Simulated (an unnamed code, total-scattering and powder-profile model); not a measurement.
# The PDF of GaAs2Pb

Space group I-42d (no. 122), a = 6.1861 Å, c = 11.8607 Å.

```
site  atom    x       y    z
  4b    Pb  1/2       0  1/4
  8d    As  1/4  0.6981  3/8
  4a    Ga    0     1/2  1/4
```

A made-up structure: cell and coordinates come from a r2SCAN relaxation of a made-up starting structure.

G(r) = 4πr[ρ(r) − ρ₀] is calculated in real space: each pair gives a Gaussian of variance (Ui + Uj)(1 − δ₂/r² + Qbroad²r²) and weight bi bj/⟨b⟩², damped by exp(−(Qdamp r)²/2) and cut at Qmax. Settings: X-ray weights (bi = Z), Uiso Pb 0.0061, As 0.0093, Ga 0.0072 Å², Qmax 22 Å⁻¹, Qdamp 0.04 Å⁻¹, Qbroad 0 Å⁻¹, δ₂ 2 Å², r up to 15.0 Å.

Predict G(r) up to 15 Å.

| maximum (Å) | G (Å⁻²) | heaviest pairs near it |
| --- | --- | --- |
| 2.47 | 0.5 | As–Ga 2.468 Å, 2 per As on average |
| 2.84 | 2.2 | Pb–As 2.842 Å, 4 per Pb on average |

Weights bi bj/⟨b⟩² an atom pair: Pb–Pb 3.36, Pb–As 1.35, Pb–Ga 1.27, As–As 0.54, As–Ga 0.51, Ga–Ga 0.48.

Maxima of clear prominence from the shortest distance on, r in Å (G in Å⁻²): 2.47 (0.5), 2.84 (2.2), 4.30 (5.4), 4.87 (2.2), 6.19 (0.3), 6.53 (0.4), 7.48 (6.0), 8.09 (-0.6), 8.79 (1.7), 9.41 (0.7), 9.77 (1.3), 10.64 (-0.1), 11.46 (8.9), 13.10 (2.3), 13.78 (0.5), 14.29 (2.1).

```text
 0.90  -0.43   1.00  -0.44   1.10  -0.46   1.20  -0.56
 1.30  -0.56   1.40  -0.61   1.50  -0.70   1.60  -0.68
 1.70  -0.75   1.80  -0.82   1.90  -0.81   2.00  -0.90
 2.10  -0.94   2.20  -0.88   2.30  -0.60   2.40   0.20
 2.50   0.45   2.60  -0.19   2.70   0.43   2.80   2.03
 2.90   1.72   3.00  -0.10   3.10  -1.17   3.20  -1.40
 3.30  -1.44   3.40  -1.48   3.50  -1.57   3.60  -1.54
 3.70  -1.53   3.80  -1.41   3.90  -0.90   4.00  -0.53
 4.10   0.51   4.20   3.41   4.30   5.42   4.40   3.71
 4.50   0.60   4.60  -0.57   4.70   0.37   4.80   1.85
 4.90   2.14   5.00   1.12   5.10   0.40   5.20   0.24
 5.30  -0.37   5.40  -1.24   5.50  -1.80   5.60  -2.22
 5.70  -2.34   5.80  -1.93   5.90  -1.50   6.00  -1.01
 6.10  -0.12   6.20   0.31   6.30  -0.17   6.40  -0.23
 6.50   0.31   6.60   0.05   6.70  -0.73   6.80  -0.95
 6.90  -1.15   7.00  -1.74   7.10  -1.93   7.20  -0.86
 7.30   1.85   7.40   4.96   7.50   5.89   7.60   4.01
 7.70   1.26   7.80  -0.59   7.90  -1.12   8.00  -0.83
 8.10  -0.61   8.20  -1.04   8.30  -1.70   8.40  -1.70
 8.50  -0.87   8.60   0.29   8.70   1.30   8.80   1.65
 8.90   1.28   9.00   0.65   9.10  -0.35   9.20  -1.13
 9.30  -0.30   9.40   0.70   9.50  -0.09   9.60  -0.57
 9.70   0.77   9.80   1.14   9.90  -0.46  10.00  -1.71
10.10  -1.93  10.20  -2.16  10.30  -2.62  10.40  -2.53
10.50  -1.37  10.60  -0.22  10.70  -0.42  10.80  -1.30
10.90  -1.86  11.00  -1.79  11.10  -0.56  11.20   1.95
11.30   5.17  11.40   8.17  11.50   8.56  11.60   5.24
11.70   1.31  11.80  -0.59
```
(pairs of r in Å and G in Å⁻²)

The run (unnamed code, cell relaxation, r2SCAN, GaAs2Pb, 8 atoms, k-mesh 6×6×6, cutoff 500 eV) took 2.4 min on 4 threads of Arm Neoverse V1, shared host.

[Logs are printed without paths, hosts, clocks, repeated set-up lines and the standing remarks that a program may print on its own settings, such as how far it seeks lower states.]

[A formula made up here can match a known compound.]
